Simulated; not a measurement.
## Li2TaNbO4 (built on the sites of a database entry of LiNbO2): relaxing the cell for a phonon run

Symmetry: P-6m2, No. 187, hexagonal system. The conventional cell has a = 2.866 Å, b = 2.866 Å, c = 10.248 Å, α = 90.00°, β = 90.00°, γ = 120.00°. Nearest to Li lie 6 O at 2.07 Å. Nearest to Nb lie 6 O at 2.11 Å. Nearest to Ta lie 6 O at 2.11 Å. O has 3 Li at 2.07 Å and 3 Ta at 2.11 Å nearest. O has 3 Li at 2.07 Å and 3 Nb at 2.11 Å nearest. Farther neighbours and most contacts between anions are not listed.

| Quantity | Value |
| --- | --- |
| method | DFT LDA, scalar-relativistic, plane waves, PAW |
| program | unnamed code |
| settings of one run | cutoff 420 eV, 9×9×4 k-mesh, fixed occupations |
| cost | 4 runs, 21 s in all on 8 threads of Arm Neoverse V2, shared host (the runs of this entry) |
| notes | The structure was built from a prototype and need not be the compound’s stable phase. Spin-orbit coupling is left out, which can matter for the heavy elements here. The starting cell was built on a prototype and not taken from a measurement, so the phase need not exist. |
| space group after relaxation (within 0.01 Å) | P-6m2 |
| lattice constant a | 2.866 Å |
| lattice constant b | 2.866 Å |
| lattice constant c | 10.248 Å |
| volume per atom | 9.11 Å³ |
| gap on the k-mesh | 1.55 eV |

The largest force component left is 0.45 meV/Å and the pressure is 0.002 GPa, within the tolerances set. The cell now holds 9.11 Å³/atom. The relaxation keeps the symmetry of its start, so it says nothing on stability against lower symmetry.

[Hosts, paths, dates, database ids (printed as entryN), source tags and the programs' standing remarks are cut or masked in the printed files.]
